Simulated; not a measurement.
# Al/BaSnO3/FeCo: conductance against the thickness of the layer

How fast does the current through Al/BaSnO3/FeCo fall with each added layer? The lower electrode is Al fcc(001) sqrt2 x sqrt2, the upper one FeCo B2(001) sqrt2 x sqrt2; the barrier is BaSnO3 perovskite(001) (SnO2 and BaO faces). In the first transport cell, after relaxation, the nearest pair of electrode and barrier is Al–O at 1.86 Å, along the normal, at the lower face and Co–O at 2.91 Å, along the normal, at the upper one. A cell of one octahedron a layer forbids their tilts. All share a net of side 4.19 Å, which strains the lower electrode by +3.7 %, the upper one by +4.3 % and the barrier by +0.0 %, against typed lattice constants near PBE's. The first steps treat the bulk electrodes alone.

Main program and level: unnamed code; PBE DFT, plane waves, PAW files, in the first sound run; inputs show where later runs differ.

## Step 1: Starting point

The structure is tetragonal, space group I4/mmm (No. 139). The conventional cell has a = 2.963 Å, b = 2.963 Å, c = 3.935 Å, α = 90.00°, β = 90.00°, γ = 90.00°. Nearest to Al lie 12 Al at 2.87 to 2.96 Å.

## Step 2: The strained electrode, electrode Al fcc(001) sqrt2 x sqrt2, k-mesh 8×8×8

The electrode is held to the junction's net and relaxed along the normal; its spacing is used for the ideal lead layers.

File input.yaml:

```yaml
crystal:
  lattice:
    - [4.19, 0.0, 0.0]
    - [0.0, 4.19, 0.0]
    - [0.0, 0.0, 3.935]
  atoms:
    - { symbol: Al, position: [0.0, 0.0, 0.0] }
    - { symbol: Al, position: [0.5, 0.5, 0.0] }
    - { symbol: Al, position: [0.5, 0.0, 0.5] }
    - { symbol: Al, position: [0.0, 0.5, 0.5] }
kpoints:
  mp_grid: { grid: [8, 8, 8] }
scf:
  occupations: { method: fermi_dirac, width: 0.1 }
  max_iter: 150
hamiltonian:
  xc: pbe
relax:
  f_tol: 0.01
  max_steps: 40
  cell: { fix: [a, b, angles] }
```

Command:

```bash
$ dft run input.yaml --threads 8 --pin off --max-ram 40960MiB --backend cuda --events-out ev --progress --plain --runs-dir out
```

Then come: layer spacing of the electrode, electrode FeCo B2(001) sqrt2 x sqrt2, k-mesh 8×8×11; relaxing the interfaces; the open system: T(E); conductance on a fine mesh, atomic planes in the barrier 2, gap between the electrodes 7.23 Å; conductance on a fine mesh, 58 atoms; conductance on a fine mesh, atomic planes in the barrier 6, gap between the electrodes 15.6 Å; comparing the runs; decay with thickness; the same cell, other settings, 58 atoms; the same cell, other settings, 53 atoms. Settings of the main run: atomic planes in the barrier 4, cutoff 420 eV, 6×6×1 k-mesh, Fermi-Dirac occupations, smearing width 0.1 eV, collinear spin, left electrode Al fcc(001) sqrt2 x sqrt2, right electrode FeCo B2(001) sqrt2 x sqrt2, barrier BaSnO3 perovskite(001), barrier faces SnO2 and BaO faces, net side 4.19 Å, left strain 0.0371, right strain 0.0432, barrier strain 0, gap between the electrodes 11.41 Å, lead length (19.54, 16.12) Å, alignment parallel, starting moments on Co and Fe, summing to 52.6 μB.

Before running: what should come out for the decay constant β?

A fit of ln G against d gives β = 0.13 Å⁻¹, and step by step the slopes are 0.12 and 0.15 Å⁻¹. G changes little with thickness, so the layer is hardly a tunnel barrier here. A transmission of 0.053 across 11 Å is too high for tunnelling deep in a gap, so the spacer works as a low barrier at best. The program's largest error estimate on these conductances is 96 %, from the leads' potential steps, in the run that gave 1.1e13 S/m², so that value may be off by a large factor, and what is derived from it shares the doubt. In 3 of these 3 runs a lead's potential steps by more than 25 meV, which the program flags as too much.

```
1/G at 7.23 Å gap : 0.0565 Ω um²
1/G at 15.6 Å gap : 0.174 Ω um²
decay constant β  : 0.13 Å⁻¹
```

No spin-orbit coupling, phonons, disorder or image charges enter; the interfaces are ordered, one cell wide and lattice-matched by strain. Semilocal gaps are too small, which can bring a band edge of the barrier nearer to the Fermi level than it is.

Wall times in the study that this comes from, which may hold more runs than are used here (cutoff 420 eV), all on 1 × NVIDIA GB200 with 8 threads of Arm Neoverse V2, shared host:

| run | level | formula | atoms | k-mesh | wall time |
| --- | --- | --- | --- | --- | --- |
| cell relaxation | PBE | Al | 4 | 8×8×8 | 1.9 s |
| cell relaxation | PBE, spin-polarised | FeCo | 4 | 8×8×11 | 6 s |
| relaxation of atoms | PBE, spin-polarised | BaAl4Fe2Co2SnO3 | 26 | 6×6×1 | 16 s |
| SCF, transmission and DOS | PBE, spin-polarised | BaAl11Fe6Co7SnO3 | 58 | 6×6×1 | 52 s |
| SCF and transmission | PBE, spin-polarised | BaAl22Fe12Co14SnO3 | 53 | 6×6×1 | 1.9 min |
| SCF and transmission | PBE, spin-polarised | BaAl11Fe6Co7SnO3 | 58 | 6×6×1 | 1.9 min |
| SCF and transmission | PBE, spin-polarised | Ba3Al22Fe12Co14Sn3O9 | 63 | 6×6×1 | 1.9 min |
| SCF, transmission and DOS (altered settings) | PBE, spin-polarised | BaAl11Fe6Co7SnO3 | 58 | 6×6×1 | 38 s |
| SCF and transmission (altered settings) | PBE, spin-polarised | BaAl22Fe12Co14SnO3 | 53 | 6×6×1 | 39 s |

[Logs are printed without paths, hosts, clocks, repeated set-up lines and the standing remarks that a program may print on its own settings, such as how far it seeks lower states.]

[Hosts, paths, dates, database ids (printed as entryN), source tags and the programs' standing remarks are cut or masked in the printed files.]
